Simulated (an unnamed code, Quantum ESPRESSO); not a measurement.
# InP(110), 5 layers: simulated STM images, part 3 of 5

Aim: filled- and empty-state images of InP(110), 5 layers in the Tersoff-Hamann picture.

Quantum ESPRESSO 7.5; plane-wave DFT, PBE, GBRV ultrasoft pseudopotentials; geometry and cross-check by the unnamed code with PAW datasets.

So far. Step 2 (Geometry from the unnamed code): The relaxation lowers the energy by 119 meV an atom. Held were the atoms numbered 5 and 6; the forces quoted are those on the free ones. Step 4 (Electrostatic potential): The vacuum is flat to 0.1 meV/Å, so its level is well defined. Inside the slab the curve depends on the local part of the pseudopotentials; only the vacuum level has a meaning of its own.

## Step 5: Denser mesh at fixed density

An energy window needs more k-points and empty bands than the ground state, and tightly converged tails in the vacuum.

File nscf.in:

```
&control
  prefix = 'nscf'
  outdir = './out'
  pseudo_dir = './pseudo'
  calculation = 'nscf'
/
&system
  ibrav = 0
  nat = 10
  ntyp = 2
  ecutwfc = 40
  ecutrho = 200
  occupations = 'smearing'
  smearing = 'gaussian'
  degauss = 0.01
  nbnd = 57
/
&electrons
  conv_thr = 1e-09
  mixing_beta = 0.4
  electron_maxstep = 120
  mixing_mode = 'local-TF'
  diago_full_acc = .true.
/
ATOMIC_SPECIES
  In  114.8180  in_pbe_v1.4.uspp.F.UPF
  P   30.9738  p_pbe_v1.5.uspp.F.UPF
CELL_PARAMETERS angstrom
  5.96000000000000 0.00000000000000 0.00000000000000
  0.00000000000000 4.21435641590000 0.00000000000000
  0.00000000000000 0.00000000000000 24.42871283170000
ATOMIC_POSITIONS crystal
  In  0.065443063458 -0.000000000000 0.345447475618
  P   0.275974422357 0.500000000000 0.318594107618
  In  0.492997826608 0.500000000000 0.410804822268
  P   0.743919780476 -0.000000000000 0.414188789225
  In  0.000000000000 0.000000000000 0.500000000000
  P   0.250000000000 0.500000000000 0.500000000000
  In  0.492997826608 0.500000000000 0.589195177732
  P   0.743919780476 -0.000000000000 0.585811210775
  In  0.065443063458 -0.000000000000 0.654552524382
  P   0.275974422357 0.500000000000 0.681405892382
K_POINTS automatic
  8 12 1 0 0 0
```

Launch:

```
> cp -r out/scf.save out/nscf.save
> cp out/scf.xml out/nscf.xml
> OMP_NUM_THREADS=1 mpirun -n 8 pw.x -nk 1 -in nscf.in > nscf.out
```

Log:

```text
[banner, memory and clock lines left out]
Program PWSCF v.7.5 starts
[citation notice left out]

[...]
Message from routine setup:
[...]
bravais-lattice index     =            0
     lattice parameter (alat)  =      11.2628  a.u.
     unit-cell volume          =    4140.7090 (a.u.)^3
     number of atoms/cell      =           10
     number of atomic types    =            2
     number of electrons       =        90.00
     number of Kohn-Sham states=           57
     kinetic-energy cutoff     =      40.0000  Ry
     charge density cutoff     =     200.0000  Ry
     Exchange-correlation=  SLA  PW   PBX  PBC
                           (   1   4   3   4   0   0   0)

[...]
PseudoPot. # 1 for In read from file:
     ./pseudo/in_pbe_v1.4.uspp.F.UPF
     Pseudo is Ultrasoft + core correction, Zval = 13.0
     Generated by new atomic code, or converted to UPF format
     Using radial grid of  889 points,  6 beta functions with:
                l(1) =   0
                l(2) =   0
                l(3) =   1
                l(4) =   1
                l(5) =   2
                l(6) =   2
     Q(r) pseudized with  6 coefficients,  rinner =    1.400   1.400   1.400
                                                       1.400   1.400

     PseudoPot. # 2 for P  read from file:
     ./pseudo/p_pbe_v1.5.uspp.F.UPF
     Pseudo is Ultrasoft + core correction, Zval =  5.0
     Generated by new atomic code, or converted to UPF format
     Using radial grid of  903 points,  6 beta functions with:
                l(1) =   0
                l(2) =   0
                l(3) =   1
                l(4) =   1
                l(5) =   2
                l(6) =   2
     Q(r) pseudized with  8 coefficients,  rinner =    1.300   1.300   1.300
                                                       1.300   1.300

     atomic species   valence    mass     pseudopotential
     In               13.00   114.81800     In( 1.00)
     P                 5.00    30.97380     P ( 1.00)

      4 Sym. Ops. (no inversion) found

[...]
number of k points=    35  Gaussian smearing, width (Ry)=  0.0100
[...]
Dense  grid:   197543 G-vectors     FFT dimensions: (  54,  36, 216)

     Smooth grid:   141393 G-vectors     FFT dimensions: (  45,  36, 192)

     The potential is recalculated from file :
     ./out/nscf.save/charge-density

     negative rho (up, down):  3.945E-04 0.000E+00
     Starting wfcs are   65 randomized atomic wfcs

     Band Structure Calculation
     Davidson diagonalization with overlap
     c_bands:  1 eigenvalues not converged
     c_bands:  1 eigenvalues not converged
     c_bands:  1 eigenvalues not converged
     c_bands:  1 eigenvalues not converged
     c_bands:  1 eigenvalues not converged
     c_bands:  1 eigenvalues not converged
     c_bands:  1 eigenvalues not converged

     ethr =  1.11E-12,  avg # of iterations =105.9

     End of band structure calculation

          k = 0.0000 0.0000 0.0000 ( 17623 PWs)   bands (ev):

   -14.5124 -14.5084 -14.4527 -14.4217 -14.3636 -14.3608 -14.3545 -14.3536
   -14.3281 -14.2953 -14.2950 -14.2934 -14.2572 -14.2492 -14.2305 -14.1919
   -14.1871 -14.1773 -14.1726 -14.1719 -14.1618 -14.1141 -14.1037 -14.0994
   -14.0926 -11.1490 -10.5358  -9.7063  -9.2489  -9.1559  -5.5928  -5.0428
    -4.1932  -3.5555  -2.6864  -2.6164  -2.1875  -2.1027  -1.7364  -1.6738
    -1.0333  -0.5911  -0.5488  -0.4722  -0.2280   0.8272   1.7180   1.7219
     2.1290   2.2176   2.6546   3.1952   3.7094   3.9752   4.1338   4.3176
     4.3640

          k = 0.0000 0.1179 0.0000 ( 17626 PWs)   bands (ev):

   -14.5116 -14.5072 -14.4511 -14.4218 -14.3641 -14.3603 -14.3579 -14.3573
   -14.3292 -14.3026 -14.2948 -14.2869 -14.2573 -14.2465 -14.2272 -14.1905
   -14.1884 -14.1789 -14.1740 -14.1701 -14.1590 -14.1132 -14.1028 -14.1004
   -14.0938 -11.1013 -10.4923  -9.6677  -9.2210  -9.1419  -5.5847  -5.0541
    -4.2216  -3.5577  -2.6713  -2.6182  -2.4142  -2.1183  -1.9819  -1.6586
    -1.2800  -0.8007  -0.7153  -0.5430  -0.4508   1.1661   1.9104   1.9638
     2.3472   2.4539   2.8429   3.1688   3.5752   3.7856   4.0357   4.3693
     4.5237

[...]
the Fermi energy is     0.2981 ev
     (compare with:     0.2994 eV, computed in scf)

[...]
```

Read from the output:

* Fermi energy: 0.2981 eV

## Step 6: Image for the window -2 to 0 eV

plot_num = 10 sums |ψ|² between emin and emax. In the Tersoff-Hamann picture the current is taken as proportional to this sum, best at low bias; filled states show at negative sample bias.

File ildos0.in:

```
&inputpp
  prefix = 'nscf'
  outdir = './out'
  filplot = 'ildos0.dat'
  plot_num = 10
  emin = -1.7019
  emax = 0.2981
/
```

Launch:

```
> OMP_NUM_THREADS=1 mpirun -n 8 pp.x -in ildos0.in > ildos0.out
```

Log:

```text
[banner, memory and clock lines left out]
Program POST-PROC v.7.5 starts

          URL

     ./out/nscf.save/

     IMPORTANT: XC functional enforced from input :
     Exchange-correlation= PBE
                           (   1   4   3   4   0   0   0)
     Any further DFT definition will be discarded
     Please, verify this is what you really want

     negative rho (up, down):  3.945E-04 0.000E+00

     Calling punch_plot, plot_num =  10
     Writing data to file  ildos0.dat
     Message from routine chdens:
     namelist plot not found or invalid, exiting
```

This step gave:

```
corrugation, -2 to 0 eV, current set at 3.5 Å                                   : 1.193 Å
decay constant κ of the states from -2 to 0 eV (the density falls as exp(−2κz)) : 1.324 Å⁻¹
```

Window -2 to 0 eV. The planar mean of the window's density by height over the top atom:

| height over the top atom (Å) | planar mean of the window's density (e/Å³) |
| --- | --- |
| 1.50 | 0.00784 |
| 1.70 | 0.00475 |
| 1.90 | 0.00285 |
| 2.10 | 0.00170 |
| 2.30 | 0.00101 |
| 2.50 | 6.0e-4 |
| 2.70 | 3.6e-4 |
| 2.90 | 2.1e-4 |
| 3.10 | 1.2e-4 |
| 3.30 | 7.3e-5 |
| 3.50 | 4.3e-5 |
| 3.70 | 2.5e-5 |
| 3.90 | 1.5e-5 |
| 4.10 | 8.6e-6 |
| 4.30 | 5.1e-6 |
| 4.50 | 3.1e-6 |
| 4.70 | 1.8e-6 |
| 4.90 | 1.1e-6 |

Density over a1 and a2. Window -2 to 0 eV about the Fermi level; constant height, 2.5 Å over the top atom.

Ten even steps from '_' (0.06 × 1e-3 e/Å³) to '@' (2.54 × 1e-3 e/Å³), each cell a mean:
```
______..................______________________________
____......................____________________________
__..........::::::::::......__________________________
__......::::::------::::::....________________________
......::::------==------::::....______________________
....::::--====++++++====--::::..______________________
....::--==++++******++++==--::....__________________..
..::----==++**######****==--::::..__________________..
..::--==++**##%%%%%%##**++==--::....________________..
..::--==++##%%@@@@@@%%##**==--::....________________..
..::--==**##%%@@@@@@%%##**==--::....________________..
..::--==**##%%@@@@@@%%##**==--::....________________..
..::--==++##%%%%@@@@%%##++==--::....________________..
..::--==++**##%%%%%%##**++==--::..__________________..
..::::--==++****##****++==--::....__________________..
....::----==++++++++++==--::::....____________________
....::::----==========--::::....______________________
__....::::::----------::::....________________________
__........::::::::::::::......________________________
____........................__________________________
______....................____________________________
______..................______________________________
```
Columns: a1 from 0 to 0.963; rows upwards: a2 from 0 to 0.972.

Density over a1 and a2. Window -2 to 0 eV about the Fermi level; constant height, 3.5 Å over the top atom.

Values in units of 1e-4 e/Å³, 12 rows by 16 columns, each cell a mean:
```
0.2 0.3 0.3 0.4 0.4 0.4 0.4 0.3 0.3 0.2 0.1 0.1 0.1 0.1 0.1 0.2
0.3 0.3 0.4 0.5 0.5 0.5 0.5 0.4 0.3 0.2 0.2 0.1 0.1 0.1 0.1 0.2
0.3 0.4 0.6 0.7 0.7 0.7 0.7 0.5 0.4 0.3 0.2 0.1 0.1 0.1 0.1 0.2
0.4 0.5 0.7 0.8 1.0 1.0 0.9 0.7 0.5 0.4 0.2 0.2 0.1 0.1 0.2 0.3
0.4 0.6 0.8 1.0 1.2 1.2 1.0 0.9 0.6 0.4 0.3 0.2 0.1 0.2 0.2 0.3
0.4 0.7 0.9 1.1 1.3 1.3 1.2 0.9 0.7 0.5 0.3 0.2 0.1 0.1 0.2 0.3
0.4 0.6 0.9 1.1 1.2 1.3 1.1 0.9 0.7 0.5 0.3 0.2 0.1 0.2 0.2 0.3
0.4 0.6 0.8 1.0 1.1 1.1 1.0 0.8 0.6 0.4 0.3 0.2 0.1 0.1 0.2 0.3
0.3 0.5 0.6 0.8 0.9 0.9 0.8 0.7 0.5 0.3 0.2 0.2 0.1 0.1 0.2 0.2
0.3 0.4 0.5 0.6 0.7 0.7 0.6 0.5 0.4 0.3 0.2 0.1 0.1 0.1 0.1 0.2
0.2 0.3 0.4 0.4 0.5 0.5 0.4 0.4 0.3 0.2 0.2 0.1 0.1 0.1 0.1 0.2
0.2 0.3 0.3 0.4 0.4 0.4 0.4 0.3 0.2 0.2 0.1 0.1 0.1 0.1 0.1 0.2
```
Columns: a1 from 0 to 0.963; rows upwards: a2 from 0 to 0.972.

Tip height over the top atom over a1 and a2. Window -2 to 0 eV about the Fermi level; constant current, set by the mean density at 3.5 Å.

Values in Å, 12 rows by 16 columns, each cell a mean:
```
3.23 3.34 3.41 3.47 3.49 3.49 3.46 3.39 3.28 3.13 2.95 2.80 2.74 2.81 2.94 3.08
3.29 3.39 3.48 3.54 3.57 3.57 3.54 3.46 3.36 3.22 3.06 2.87 2.78 2.85 2.99 3.14
3.36 3.48 3.58 3.66 3.68 3.69 3.65 3.58 3.46 3.34 3.17 2.97 2.86 2.89 3.05 3.20
3.43 3.56 3.66 3.74 3.77 3.78 3.74 3.66 3.56 3.42 3.26 3.08 2.94 2.96 3.09 3.25
3.49 3.62 3.72 3.80 3.83 3.84 3.80 3.72 3.63 3.48 3.31 3.14 3.00 3.00 3.13 3.30
3.51 3.64 3.75 3.83 3.85 3.86 3.83 3.76 3.66 3.52 3.34 3.17 3.02 3.02 3.15 3.33
3.51 3.64 3.75 3.82 3.85 3.85 3.83 3.75 3.66 3.52 3.33 3.16 3.02 3.02 3.15 3.33
3.47 3.60 3.70 3.79 3.81 3.82 3.79 3.70 3.61 3.47 3.30 3.12 2.98 2.98 3.12 3.29
3.41 3.54 3.64 3.71 3.75 3.75 3.71 3.64 3.53 3.40 3.23 3.05 2.91 2.94 3.08 3.24
3.32 3.45 3.54 3.62 3.64 3.65 3.61 3.53 3.42 3.28 3.13 2.94 2.83 2.88 3.03 3.18
3.27 3.36 3.46 3.51 3.54 3.54 3.51 3.44 3.34 3.19 3.02 2.85 2.76 2.84 2.98 3.12
3.21 3.33 3.39 3.46 3.48 3.48 3.45 3.38 3.26 3.11 2.92 2.78 2.75 2.81 2.94 3.07
```
Columns: a1 from 0 to 0.963; rows upwards: a2 from 0 to 0.972.

Density of the states in the window in the ca plane at fractional y = 0.000, with atoms of In and P within 0.2 Å of it.

Ten steps, logarithmic in the rise over the least value, from '0' (0.00 Å⁻³) to '9' (0.27 Å⁻³), each cell a mean:
```
00000000000000000012332335666665577556666653
00000000000000000011233456788876433467888775
00000000000000000001123467888887544578888886
00000000000000000000123468889787544578799886
00000000000000000000012457878776433467787876
00000000000000000000011346787775322357777765
00000000000000000000011235677764211245777653
00000000000000000001111123455543111134555432
00000000000000000011111111233322111122333211
00000000000000000111222221112111111111111112
00000000000000000112222332211111222221111223
00000000000000000112334443211112333321111234
00000000000000000122345433321123444432111233
00000000000000000123454532222234443443222222
00000000000000000123445862333344444444333325
00000000000000000122332773444554488445544436
```
Columns run along c (16.0 Å, from fractional 0.00 to 0.66 of the cell), rows up along a (6.0 Å). Atoms in or near the plane, at fractional coordinates: In at (0.35, 0.07), P at (0.41, 0.74), In at (0.50, 0.00), P at (0.59, 0.74), In at (0.65, 0.07).

Shared out to the nearest atoms, the density of the states in the window has 75 % on P; its largest share on one atom is 20 % (P2), and it takes 6 of the 10 atoms to pass 80 %.

## Step 7: Image for the window 0 to 2 eV

File ildos1.in:

```
&inputpp
  prefix = 'nscf'
  outdir = './out'
  filplot = 'ildos1.dat'
  plot_num = 10
  emin = 0.2981
  emax = 2.2981
/
```

Launch:

```
> OMP_NUM_THREADS=1 mpirun -n 8 pp.x -in ildos1.in > ildos1.out
```

Numbers from this step:

| Item | Value |
| --- | --- |
| corrugation, 0 to 2 eV, current set at 2.5 Å | 0.9327 Å |
| corrugation, 0 to 2 eV, current set at 3.5 Å | 0.5599 Å |
| decay constant κ of the states from 0 to 2 eV (the density falls as exp(−2κz)) | 0.9757 Å⁻¹ |

Window 0 to 2 eV. The planar mean of the window's density by height over the top atom:

| height over the top atom (Å) | planar mean of the window's density (e/Å³) |
| --- | --- |
| 1.50 | 0.00574 |
| 1.70 | 0.00396 |
| 1.90 | 0.00273 |
| 2.10 | 0.00187 |
| 2.30 | 0.00128 |
| 2.50 | 8.7e-4 |
| 2.70 | 5.9e-4 |
| 2.90 | 4.0e-4 |
| 3.10 | 2.7e-4 |
| 3.30 | 1.8e-4 |
| 3.50 | 1.3e-4 |
| 3.70 | 8.4e-5 |
| 3.90 | 5.7e-5 |
| 4.10 | 3.8e-5 |
| 4.30 | 2.6e-5 |
| 4.50 | 1.8e-5 |
| 4.70 | 1.2e-5 |
| 4.90 | 8.1e-6 |

Density over a1 and a2. Window 0 to 2 eV about the Fermi level; constant height, 2.5 Å over the top atom.

Values in units of 1e-3 e/Å³, 12 rows by 16 columns, each cell a mean:
```
1.9 1.7 1.5 1.1 0.9 0.7 0.6 0.5 0.4 0.4 0.5 0.7 0.9 1.3 1.6 1.8
1.7 1.6 1.4 1.1 0.9 0.7 0.6 0.5 0.4 0.4 0.5 0.6 0.8 1.1 1.4 1.6
1.4 1.3 1.2 1.1 1.0 0.8 0.7 0.6 0.5 0.4 0.5 0.6 0.7 1.0 1.2 1.3
1.1 1.1 1.1 1.1 1.0 0.9 0.8 0.6 0.5 0.4 0.4 0.5 0.6 0.8 0.9 1.0
0.9 1.0 1.0 1.1 1.1 1.0 0.9 0.7 0.5 0.4 0.4 0.4 0.5 0.6 0.7 0.8
0.8 0.9 1.0 1.1 1.1 1.1 0.9 0.7 0.5 0.4 0.4 0.4 0.5 0.5 0.6 0.7
0.8 0.9 1.0 1.1 1.1 1.1 0.9 0.7 0.5 0.4 0.4 0.4 0.5 0.6 0.7 0.7
1.0 1.0 1.1 1.1 1.1 1.0 0.8 0.7 0.5 0.4 0.4 0.4 0.5 0.7 0.8 0.9
1.2 1.2 1.1 1.1 1.0 0.9 0.7 0.6 0.5 0.4 0.4 0.5 0.6 0.8 1.0 1.1
1.5 1.4 1.3 1.1 0.9 0.8 0.7 0.5 0.5 0.4 0.5 0.6 0.8 1.0 1.3 1.4
1.8 1.6 1.4 1.1 0.9 0.7 0.6 0.5 0.4 0.4 0.5 0.6 0.9 1.2 1.5 1.7
1.9 1.7 1.5 1.2 0.9 0.7 0.5 0.5 0.4 0.4 0.5 0.7 0.9 1.3 1.6 1.8
```
Columns: a1 from 0 to 0.963; rows upwards: a2 from 0 to 0.972.

Tip height over the top atom over a1 and a2. Window 0 to 2 eV about the Fermi level; constant current, set by the mean density at 2.5 Å.

Values in Å, 12 rows by 16 columns, each cell a mean:
```
2.84 2.81 2.75 2.64 2.51 2.37 2.23 2.10 2.02 2.02 2.16 2.34 2.52 2.68 2.77 2.83
2.80 2.78 2.72 2.63 2.52 2.41 2.29 2.16 2.07 2.03 2.13 2.30 2.48 2.63 2.73 2.79
2.73 2.71 2.68 2.61 2.54 2.47 2.37 2.24 2.12 2.04 2.09 2.22 2.39 2.54 2.64 2.71
2.63 2.63 2.63 2.61 2.58 2.53 2.44 2.32 2.18 2.05 2.03 2.12 2.27 2.42 2.53 2.59
2.52 2.56 2.59 2.61 2.61 2.58 2.50 2.37 2.22 2.06 1.98 2.02 2.14 2.29 2.39 2.47
2.45 2.51 2.57 2.62 2.63 2.60 2.52 2.39 2.23 2.06 1.95 1.95 2.05 2.19 2.30 2.38
2.47 2.52 2.58 2.62 2.62 2.60 2.52 2.39 2.23 2.06 1.95 1.97 2.07 2.21 2.32 2.40
2.56 2.58 2.60 2.61 2.60 2.56 2.48 2.35 2.20 2.06 1.99 2.05 2.18 2.33 2.44 2.51
2.66 2.66 2.64 2.61 2.57 2.51 2.42 2.29 2.16 2.05 2.05 2.16 2.31 2.47 2.57 2.63
2.76 2.74 2.69 2.62 2.53 2.45 2.34 2.22 2.10 2.04 2.10 2.25 2.42 2.58 2.68 2.74
2.82 2.79 2.73 2.63 2.51 2.39 2.26 2.14 2.05 2.03 2.14 2.31 2.50 2.65 2.75 2.80
2.85 2.82 2.75 2.64 2.50 2.36 2.22 2.09 2.01 2.02 2.16 2.34 2.53 2.68 2.78 2.84
```
Columns: a1 from 0 to 0.963; rows upwards: a2 from 0 to 0.972.

Density over a1 and a2. Window 0 to 2 eV about the Fermi level; constant height, 3.5 Å over the top atom.

Ten even steps from '0' (0.72 × 1e-4 e/Å³) to '9' (2.12 × 1e-4 e/Å³), each cell a mean:
```
999876543211000000123457899
999876543211000000123456789
998876543211000000123456788
888766543221100000112345678
777766543321100000112345667
676665544322100000011234566
666655544332110000011223455
555555544332110000001123345
455555554432110000001122334
445555554432210000000112334
445555554432211000000112234
445555554432210000000112234
455555554432210000000122334
555555554432110000001122344
566655544332110000001223445
666665544322110000011234456
777765544321100000012334567
887766543321100000112345677
888776543221000000122356788
998876543211000000123456789
999876543211000000123457889
999876543211000000123457899
```
Columns: a1 from 0 to 0.963; rows upwards: a2 from 0 to 0.972.

Tip height over the top atom over a1 and a2. Window 0 to 2 eV about the Fermi level; constant current, set by the mean density at 3.5 Å.

Values in Å, 12 rows by 16 columns, each cell a mean:
```
3.74 3.72 3.68 3.61 3.53 3.44 3.34 3.26 3.22 3.23 3.30 3.40 3.52 3.61 3.68 3.72
3.71 3.70 3.67 3.61 3.54 3.45 3.36 3.29 3.24 3.23 3.29 3.38 3.49 3.58 3.65 3.70
3.67 3.67 3.64 3.60 3.54 3.48 3.40 3.32 3.25 3.23 3.26 3.34 3.44 3.54 3.60 3.65
3.62 3.63 3.62 3.60 3.55 3.50 3.43 3.35 3.27 3.22 3.23 3.29 3.38 3.47 3.54 3.59
3.58 3.59 3.60 3.58 3.56 3.52 3.45 3.37 3.29 3.23 3.21 3.25 3.32 3.41 3.48 3.53
3.54 3.57 3.59 3.58 3.57 3.53 3.47 3.38 3.30 3.22 3.19 3.22 3.29 3.38 3.44 3.50
3.55 3.58 3.59 3.58 3.57 3.53 3.47 3.38 3.30 3.22 3.20 3.23 3.30 3.38 3.45 3.51
3.59 3.60 3.60 3.59 3.56 3.52 3.45 3.37 3.28 3.23 3.21 3.26 3.33 3.43 3.50 3.55
3.64 3.64 3.62 3.60 3.55 3.49 3.42 3.34 3.27 3.22 3.25 3.31 3.40 3.50 3.57 3.61
3.69 3.68 3.65 3.60 3.54 3.47 3.39 3.31 3.25 3.23 3.27 3.35 3.46 3.56 3.62 3.67
3.72 3.71 3.67 3.61 3.53 3.45 3.36 3.28 3.23 3.23 3.29 3.39 3.50 3.60 3.66 3.71
3.74 3.72 3.69 3.61 3.53 3.44 3.34 3.26 3.22 3.23 3.30 3.41 3.52 3.62 3.68 3.73
```
Columns: a1 from 0 to 0.963; rows upwards: a2 from 0 to 0.972.

## Step 8: States from -1 to 0 eV

File ildos2.in:

```
&inputpp
  prefix = 'nscf'
  outdir = './out'
  filplot = 'ildos2.dat'
  plot_num = 10
  emin = -0.7019
  emax = 0.2981
/
```

Launch:

```
> OMP_NUM_THREADS=1 mpirun -n 8 pp.x -in ildos2.in > ildos2.out
```

This step gave:

* corrugation, -1 to 0 eV, current set at 3.5 Å: 1.159 Å
* decay constant κ of the states from -1 to 0 eV (the density falls as exp(−2κz)): 1.236 Å⁻¹

Window -1 to 0 eV. Table of planar mean of the window's density by height over the top atom:

| height over the top atom (Å) | planar mean of the window's density (e/Å³) |
| --- | --- |
| 1.50 | 0.00132 |
| 1.70 | 8.2e-4 |
| 1.90 | 5.0e-4 |
| 2.10 | 3.1e-4 |
| 2.30 | 1.9e-4 |
| 2.50 | 1.2e-4 |
| 2.70 | 7.2e-5 |
| 2.90 | 4.4e-5 |
| 3.10 | 2.7e-5 |
| 3.30 | 1.6e-5 |
| 3.50 | 1.0e-5 |
| 3.70 | 6.0e-6 |
| 3.90 | 3.7e-6 |
| 4.10 | 2.2e-6 |
| 4.30 | 1.4e-6 |
| 4.50 | 8.4e-7 |
| 4.70 | 5.2e-7 |
| 4.90 | 3.1e-7 |

Tip height over the top atom over a1 and a2. Window -1 to 0 eV about the Fermi level; constant current, set by the mean density at 3.5 Å.

Ten even steps from '0' (2.75 Å) to '9' (3.87 Å), each cell a mean:
```
223455677777766654321000011
233456677777776654321000011
234556777787776654321100011
334566778888877654332100012
334567788888887665432100012
345677888998888765432100112
345678889999988766432111122
345678899999988776543211112
456778999999998876543211112
456778999999998876543211113
455788999999999876543211123
456778999999998876543211123
456778999999998876543211113
355778999999998876543211122
345678889999988776432211112
345677888999888765432100122
345667888888887765432100012
334567778888877654332100012
234566777888777654321100012
234456677777776654321000011
233455677777766654321000011
233455667777766554321000001
```
Columns: a1 from 0 to 0.963; rows upwards: a2 from 0 to 0.972.

(Continued in part 4 of 5.)

[Logs are printed without paths, hosts, clocks, repeated set-up lines and the standing remarks that a program may print on its own settings, such as how far it seeks lower states.]

[Hosts, paths, dates, database ids (printed as entryN), source tags and the programs' standing remarks are cut or masked in the printed files.]

[Maps of the electrostatic potential energy from the unnamed code leave out the sawtooth potential of an applied field or a dipole correction, so their vacuum need not be flat; planar profiles and work functions include it.]
